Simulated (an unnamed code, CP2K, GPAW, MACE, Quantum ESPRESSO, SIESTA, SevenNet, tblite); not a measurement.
# Running random packing of Ge3N4 (70 atoms) with CP2K, part 2 of 2

Wanted: CP2K inputs and outputs for random packing of Ge3N4 (70 atoms), checked against a plane-wave reference.

Program: CP2K 2026.2; the method stands at each step. Banners, paths, timers and routine set-up lines are dropped from the logs unmarked, and long logs keep their key lines alone; longer cuts are marked.

So far. Step 2 (PBE, DZVP-MOLOPT-SR, 600/50 Ry, diagonalisation): Forces lie 7.1 % from the reference's. Step 3 (PBE, SZV-MOLOPT-SR, 600/50 Ry, diagonalisation): Against the first run (7.1 %), the force difference from the reference is 50 %, with 280 basis functions against 910: the smaller basis costs accuracy.

## (4) PBE, DZVP-MOLOPT-SR, 210/50 Ry, diagonalisation

Method: Kohn-Sham DFT, PBE, GTH-PBE pseudopotentials, Gaussian and plane waves, DZVP-MOLOPT-SR-GTH, diagonalisation.

input.inp reads:

```
&GLOBAL
  PROJECT cell
  RUN_TYPE ENERGY_FORCE
  PRINT_LEVEL LOW
&END GLOBAL
&FORCE_EVAL
  METHOD QS
  STRESS_TENSOR ANALYTICAL
  &DFT
    BASIS_SET_FILE_NAME BASIS_MOLOPT
    POTENTIAL_FILE_NAME GTH_POTENTIALS
    &MGRID
      CUTOFF 210
      REL_CUTOFF 50
    &END MGRID
    &QS
      EPS_DEFAULT 1.0E-12
    &END QS
    &SCF
      SCF_GUESS ATOMIC
      EPS_SCF 5.0E-06
      MAX_SCF 200
      ADDED_MOS 14
      &DIAGONALIZATION
        ALGORITHM STANDARD
      &END DIAGONALIZATION
      &SMEAR ON
        METHOD FERMI_DIRAC
        ELECTRONIC_TEMPERATURE [K] 580
      &END SMEAR
      &MIXING
        METHOD BROYDEN_MIXING
        ALPHA 0.3
        NBROYDEN 12
      &END MIXING
      &PRINT
        &RESTART OFF
        &END RESTART
      &END PRINT
    &END SCF
    &XC
      &XC_FUNCTIONAL PBE
      &END XC_FUNCTIONAL
    &END XC
    &PRINT
      &MULLIKEN ON
      &END MULLIKEN
      &HIRSHFELD ON
        SHAPE_FUNCTION DENSITY
      &END HIRSHFELD
      &MO ON
        EIGENVALUES T
        OCCUPATION_NUMBERS T
        MO_INDEX_RANGE 149 172
        &EACH
          QS_SCF 0
        &END EACH
        ADD_LAST NUMERIC
      &END MO
    &END PRINT
  &END DFT
  &SUBSYS
    &CELL
      A 9.94600 0.00000 0.00000
      B 0.00000 9.94600 0.00000
      C 0.00000 0.00000 9.94600
    &END CELL
    &TOPOLOGY
      COORD_FILE_NAME structure.xyz
      COORD_FILE_FORMAT XYZ
    &END TOPOLOGY
    &KIND Ge
      BASIS_SET DZVP-MOLOPT-SR-GTH-q4
      POTENTIAL GTH-PBE-q4
    &END KIND
    &KIND N
      BASIS_SET DZVP-MOLOPT-SR-GTH-q5
      POTENTIAL GTH-PBE-q5
    &END KIND
  &END SUBSYS
  &PRINT
    &FORCES ON
    &END FORCES
    &STRESS_TENSOR ON
    &END STRESS_TENSOR
  &END PRINT
&END FORCE_EVAL
```

structure.xyz reads:

```xyz
70

Ge 4.22596 0.14163 6.41079
Ge 2.42951 5.58408 8.95180
Ge 4.37415 8.55744 3.12672
Ge 2.83262 2.91537 8.44933
Ge 0.16829 0.73481 8.29218
Ge 8.36787 0.99380 0.48536
Ge 7.44597 2.05882 4.80362
Ge 9.21387 4.03221 2.26819
Ge 6.85220 7.46766 4.60052
Ge 1.79993 3.42640 6.01295
Ge 6.27971 5.80061 8.08272
Ge 8.54292 6.27483 6.31750
Ge 8.69310 9.25028 2.99206
Ge 1.27836 6.42114 1.58818
Ge 9.10397 2.72610 6.77860
Ge 7.58184 4.73817 0.30803
Ge 6.44501 1.50344 2.25088
Ge 5.72452 4.03360 5.45717
Ge 1.55595 0.95412 1.38737
Ge 7.54265 7.86460 0.75192
[... 46 atom lines left out ...]
N 7.63236 2.99902 3.11837
N 1.51786 5.45031 6.66422
N 0.34155 2.13948 0.25223
N 6.38096 9.61291 2.50351
```

Started as:

```bash
$ OMP_NUM_THREADS=2 cp2k.psmp -i input.inp > output.txt
```

Numbers of over 12 decimals in the logs are rounded to 6 here.

Output:

```text
CP2K| version string:                                       CP2K version 2026.2
 CP2K| Input file name                                                 input.inp
 GLOBAL| Basis set file name                                        BASIS_MOLOPT
 GLOBAL| Potential file name                                      GTH_POTENTIALS
[... lines left out ...]
 Number of electrons:                                                        320
[... lines left out ...]
  Step     Update method    Convergence         Total energy    Change
[... lines left out ...]
  *** SCF run converged in    34 steps ***
[... lines left out ...]
  Fermi energy:                                                 0.163866
  Total energy:                                              -511.345628
  Total energy (extrapolated to T->0):                       -511.338924
[... lines left out ...]
 MO| E(Fermi):            0.163866 a.u.          4.459020 eV
[... lines left out ...]
 ENERGY| Total FORCE_EVAL ( QS ) energy [hartree]           -511.345628
[... lines left out ...]
 FORCES|      1 -9.82155254E-03  4.47888420E-02 -4.35150457E-02   6.32144166E-02
 FORCES|      2 -3.85300914E-02 -1.41994676E-02 -1.27616586E-02   4.30006134E-02
 FORCES|      3 -1.64934717E-03  1.59242792E-02  1.93686469E-02   2.51286190E-02
[...]
FORCES|     69 -2.46969161E-02 -1.96342963E-02 -2.53002841E-02   4.04419044E-02
 FORCES|     70  1.83387305E-02 -5.74481237E-02  8.11934176E-03   6.08483333E-02
 FORCES| Sum    -7.30538418E-03 -1.02420780E-02 -2.90157883E-03
 FORCES| Total atomic force                                       1.29107691E-02
 STRESS| Analytical stress tensor [bar]
 STRESS|                        x                   y                   z
 STRESS|      x       -4.97639930637E+04  -9.25091829612E+03   5.26256582152E+03
 STRESS|      y       -9.25091829612E+03  -4.16995000021E+04  -6.28651423313E+03
 STRESS|      z        5.26256582152E+03  -6.28651423313E+03  -2.53700852687E+04
 STRESS| 1/3 Trace                                            -3.89445261115E+04
```

Compared with the plane-wave run:

```
r.m.s. force component                          : 1.165 eV/Å
r.m.s. difference of force components           : 91.11 meV/Å
longest difference of force vectors             : 306 meV/Å
force difference over r.m.s. force              : 7.956 %
slope of forces against the reference's         : 1.014
correlation of force components                 : 0.997
pressure                                        : -3.894 GPa
pressure difference                             : 1.897 GPa
energy less the same-level run's                : -0.5096 meV/atom
r.m.s. force difference from the same-level run : 39.6 meV/Å
```

This is a coarse setting, run to see what it loses.

Against the first run (7.1 %), the force difference from the reference is 8.0 %: the grid matters here.

The forces add up to 0.66 eV/Å instead of zero, usually a sign of too coarse a grid.

## (5) PBE+D3(BJ), DZVP-MOLOPT-SR, 600/50 Ry, diagonalisation

Method: Kohn-Sham DFT, PBE+D3(BJ), GTH-PBE pseudopotentials, Gaussian and plane waves, DZVP-MOLOPT-SR-GTH, diagonalisation.

input.inp: that of step 4 with these lines changed.

```diff
@@ -12,4 +12,5 @@
     &MGRID
-      CUTOFF 210
+      CUTOFF 600
       REL_CUTOFF 50
+      NGRIDS 5
     &END MGRID
@@ -43,2 +44,10 @@
       &END XC_FUNCTIONAL
+      &VDW_POTENTIAL
+        POTENTIAL_TYPE PAIR_POTENTIAL
+        &PAIR_POTENTIAL
+          TYPE DFTD3(BJ)
+          PARAMETER_FILE_NAME dftd3.dat
+          REFERENCE_FUNCTIONAL PBE
+        &END PAIR_POTENTIAL
+      &END VDW_POTENTIAL
     &END XC
@@ -67,6 +76,6 @@
     &END CELL
-    &TOPOLOGY
-      COORD_FILE_NAME structure.xyz
-      COORD_FILE_FORMAT XYZ
-    &END TOPOLOGY
+    &COORD
+      SCALED
+[... 70 atom lines left out: the same atoms as in the first run ...]
+    &END COORD
     &KIND Ge
```

Started as:

```bash
$ OMP_NUM_THREADS=1 mpirun -np 4 cp2k.psmp -i input.inp > output.txt
```

Output:

```text
CP2K| version string:                                       CP2K version 2026.2
 CP2K| Input file name                                                 input.inp
 GLOBAL| Basis set file name                                        BASIS_MOLOPT
 GLOBAL| Potential file name                                      GTH_POTENTIALS
 GLOBAL| Run type                                                   ENERGY_FORCE
 GLOBAL| Total number of message passing processes                             4
 GLOBAL| Number of threads for this process                                    1
[... lines left out ...]
                        Smear method:                                FERMI_DIRAC
[... lines left out ...]
 Number of electrons:                                                        320
[... lines left out ...]
  Step     Update method    Convergence         Total energy    Change
[... lines left out ...]
  *** SCF run converged in    34 steps ***
[... lines left out ...]
  Fermi energy:                                                 0.163863
  Total energy:                                              -511.898807
  Total energy (extrapolated to T->0):                       -511.892105
[... lines left out ...]
 MO| E(Fermi):            0.163863 a.u.          4.458929 eV
[... lines left out ...]
     70       N      2       5.000          5.223                        -0.223
  Total Charge                                                           -0.000
 !-----------------------------------------------------------------------------!
 ENERGY| Total FORCE_EVAL ( QS ) energy [hartree]           -511.898807
 FORCES| Atomic forces [hartree/bohr]
 FORCES|   Atom     x               y               z               |f|
 FORCES|      1 -9.20714407E-03  4.46138307E-02 -4.35725855E-02   6.30375729E-02
 FORCES|      2 -3.67567653E-02 -1.48456504E-02 -1.52515841E-02   4.24742740E-02
 FORCES|      3 -3.59763482E-03  1.71185598E-02  2.00588642E-02   2.66147722E-02
[...]
FORCES|     69 -2.32242287E-02 -1.69835106E-02 -2.29071429E-02   3.67769171E-02
 FORCES|     70  1.65000891E-02 -5.57999783E-02  6.41589023E-03   5.85410469E-02
 FORCES| Sum    -1.52667292E-04 -3.89431640E-04  2.72740726E-05
 FORCES| Total atomic force                                       4.19175595E-04
 STRESS| Analytical stress tensor [bar]
 STRESS|                        x                   y                   z
 STRESS|      x       -6.44111980269E+04  -9.21944497228E+03   3.84549297014E+03
 STRESS|      y       -9.21944497228E+03  -5.83254710726E+04  -6.45700126316E+03
 STRESS|      z        3.84549297014E+03  -6.45700126316E+03  -4.28931874112E+04
 STRESS| 1/3 Trace                                            -5.52099521702E+04
```

Compared with the plane-wave run:

* r.m.s. force component: 1.157 eV/Å
* r.m.s. difference of force components: 93.86 meV/Å
* longest difference of force vectors: 490.6 meV/Å
* force difference over r.m.s. force: 8.196 %
* slope of forces against the reference's: 1.007
* correlation of force components: 0.9967
* pressure: -5.521 GPa
* pressure difference: 0.27 GPa

Against the first run (7.1 %), the force difference from the reference is 8.2 %; the model has changed, so this is no error of the program alone.

## (6) GFN1-xTB, diagonalisation

Method: GFN1-xTB tight binding (the program's own implementation), diagonalisation.

input.inp reads:

```
&GLOBAL
  PROJECT cell
  RUN_TYPE ENERGY_FORCE
  PRINT_LEVEL LOW
&END GLOBAL
&FORCE_EVAL
  METHOD QS
  STRESS_TENSOR ANALYTICAL
  &DFT
    &QS
      METHOD XTB
      &XTB
        GFN_TYPE 1
        DO_EWALD T
        CHECK_ATOMIC_CHARGES F
      &END XTB
    &END QS
    &SCF
      SCF_GUESS ATOMIC
      EPS_SCF 1.0E-06
      MAX_SCF 200
      ADDED_MOS 14
      &DIAGONALIZATION
        ALGORITHM STANDARD
      &END DIAGONALIZATION
      &SMEAR ON
        METHOD FERMI_DIRAC
        ELECTRONIC_TEMPERATURE [K] 580
      &END SMEAR
      &MIXING
        METHOD BROYDEN_MIXING
        ALPHA 0.3
        NBROYDEN 8
      &END MIXING
      &PRINT
        &RESTART OFF
        &END RESTART
      &END PRINT
    &END SCF
    &PRINT
      &MULLIKEN ON
      &END MULLIKEN
    &END PRINT
  &END DFT
  &SUBSYS
    &CELL
      A 9.94600 0.00000 0.00000
      B 0.00000 9.94600 0.00000
      C 0.00000 0.00000 9.94600
    &END CELL
    &TOPOLOGY
      COORD_FILE_NAME structure.xyz
      COORD_FILE_FORMAT XYZ
    &END TOPOLOGY
  &END SUBSYS
  &PRINT
    &FORCES ON
    &END FORCES
    &STRESS_TENSOR ON
    &END STRESS_TENSOR
  &END PRINT
&END FORCE_EVAL
```

structure.xyz is that of step 4.

Started as:

```bash
$ OMP_NUM_THREADS=1 cp2k.psmp -i input.inp > output.txt
```

Output:

```text
CP2K| version string:                                       CP2K version 2026.2
 CP2K| Input file name                                                 input.inp
 GLOBAL| Basis set file name                                           BASIS_SET
 GLOBAL| Potential file name                                           POTENTIAL
 GLOBAL| Run type                                                   ENERGY_FORCE
 GLOBAL| Total number of message passing processes                             1
 GLOBAL| Number of threads for this process                                    1
                  #####   #####        #          ####### ######
                 #     # #     #      #              #    #     #
                 #     # #           #    ##   ##    #    #     #
[... lines left out ...]
                        Smear method:                                FERMI_DIRAC
[... lines left out ...]
 Number of electrons:                                                        320
[... lines left out ...]
  Step     Update method      Convergence         Total energy    Change
[... lines left out ...]
     2 Mixing/Diag.0.30E+00    28.68388721         0.5319786118  1.24E+02
     3 Broy./Diag. 0.30E+00    50.48970197       491.6886019618  4.91E+02
     4 Broy./Diag. 0.30E+00    68.70559178       701.9699597170  2.10E+02
     5 Broy./Diag. 0.30E+00     0.13072290       -71.4602880917 -7.73E+02
[... lines left out ...]
   199 Broy./Diag. 0.30E+00    50.54109832    -25253.1459118586  1.71E+02
   200 Broy./Diag. 0.30E+00    15.55705083    -24438.9522378045  8.14E+02
  Leaving inner SCF loop after reaching   200 steps.
  Core Hamiltonian energy:                                   1067.134310
  Repulsive potential energy:                                   0.190129
  Electronic energy:                                         3780.208853
  DFTB3 3rd order energy:                                  -29286.122317
  Dispersion energy:                                           -0.363212
  Correction for halogen bonding:                               0.000000
  Electronic entropic energy:                                  -3.22455e-09
  Fermi energy:                                                -8.376777
  Total energy:                                            -24438.952238
  Total energy (extrapolated to T->0):                     -24438.952238
 *   ___                                                                       *
 *  /   \                                                                      *
 * [ABORT]                                                                     *
 *  \___/     SCF run NOT converged. To continue the calculation regardless,   *
 *    |             please set the keyword IGNORE_CONVERGENCE_FAILURE.         *
 *  O/|                                                                        *
 * /| |                                                                        *
```

The run stopped without converging, so its numbers are no property of the system.

## (7) The ladder

Differences are against the plane-wave reference, forces as r.m.s. over components; share is that over the reference's r.m.s. force, slope the least-squares factor from reference forces to these. Total energies of different programs have different zeros and aren't compared.

| run | Δ force, r.m.s. (meV/Å) | share (%) | slope | Δ pressure (GPa) | cores |
| --- | --- | --- | --- | --- | --- |
| reference | - | - | - | - | 4 |
| CP2K PBE, DZVP-MOLOPT-SR, 600/50 Ry, diagonalisation | 80.9 | 7.07 | 1.017 | 1.87 | 4 |
| CP2K PBE, SZV-MOLOPT-SR, 600/50 Ry, diagonalisation (coarse) | 569 | 49.7 | 1.155 | 9.26 | 2 |
| CP2K PBE, DZVP-MOLOPT-SR, 210/50 Ry, diagonalisation (coarse) | 91.1 | 7.96 | 1.014 | 1.90 | 2 |
| CP2K PBE+D3(BJ), DZVP-MOLOPT-SR, 600/50 Ry, diagonalisation | 93.9 | 8.20 | 1.007 | 0.27 | 4 |

Rows marked coarse were listed beforehand as settings not expected to be converged; some can still land near the reference.

Mean charges by element (e), by run and scheme:

| run | scheme | Ge | N |
| --- | --- | --- | --- |
| CP2K PBE, DZVP-MOLOPT-SR, 600/50 Ry, diagonalisation | Mulliken | +0.56 | -0.42 |
| CP2K PBE, DZVP-MOLOPT-SR, 600/50 Ry, diagonalisation | Hirshfeld | +0.26 | -0.19 |
| CP2K PBE+D3(BJ), DZVP-MOLOPT-SR, 600/50 Ry, diagonalisation | Mulliken | +0.56 | -0.42 |
| CP2K PBE+D3(BJ), DZVP-MOLOPT-SR, 600/50 Ry, diagonalisation | Hirshfeld | +0.26 | -0.19 |

Within one program, basis, potentials and functional, energies share a zero. Each run against its twin at the usual cutoff or grid and solver:

| run | twin | Δ energy (meV/atom) | Δ force, r.m.s. (meV/Å) |
| --- | --- | --- | --- |
| CP2K PBE, DZVP-MOLOPT-SR, 210/50 Ry, diagonalisation | DZVP-MOLOPT-SR, 600/50 Ry, diagonalisation | -0.510 | 39.6 |

## (8) Outcome

- nearest in forces: CP2K PBE, DZVP-MOLOPT-SR, 600/50 Ry, diagonalisation, 7.1 %

What this shows: The PBE run in local orbitals, coarse settings apart, differs by 7.1 % (CP2K PBE, DZVP-MOLOPT-SR, 600/50 Ry, diagonalisation); basis, grid and potentials can all enter. Rows with another functional or a dispersion term differ by 8.2 % (CP2K PBE+D3(BJ), DZVP-MOLOPT-SR, 600/50 Ry, diagonalisation), which mixes the change of model with differences of basis and potentials. Runs with settings chosen to be coarse differ by 8.0 % (CP2K PBE, DZVP-MOLOPT-SR, 210/50 Ry, diagonalisation) to 50 % (CP2K PBE, SZV-MOLOPT-SR, 600/50 Ry, diagonalisation), their programs' other errors included. Of the electronic-structure runs, CP2K PBE, DZVP-MOLOPT-SR, 600/50 Ry, diagonalisation comes nearest, at 7.1 %; its pressure misses by +1.9 GPa. In pressure, CP2K PBE, SZV-MOLOPT-SR, 600/50 Ry, diagonalisation misses by +9.3 GPa, at the same functional. Charges hang on scheme and program or settings: among these rows the mean for Ge runs from +0.26 to +0.56 e. The potentials hold different valence shells: 620 electrons in the reference, 320 in CP2K with SZV-MOLOPT-SR; this bears on differences. The reference's pressure holds the uncorrected Pulay stress of its 60 Ry basis, so small pressure differences, and their order, may be the reference's own error. The reference's pressure of -5.8 GPa belongs to a cell and atoms that aren't relaxed at this level. The electronic-structure runs sample only Γ, in a cell whose shortest periodic width is 10 Å, which is coarse for a cell with partly filled levels.

[Also dropped from logs without a mark: logging warnings of Python, and SIESTA's first energy breakdown and zero terms.]

[Logs are printed without paths, hosts, clocks, repeated set-up lines and the standing remarks that a program may print on its own settings, such as how far it seeks lower states.]

[Hosts, paths, dates, database ids (printed as entryN), source tags and the programs' standing remarks are cut or masked in the printed files.]

[This study's Quantum ESPRESSO runs used version 7.5.]
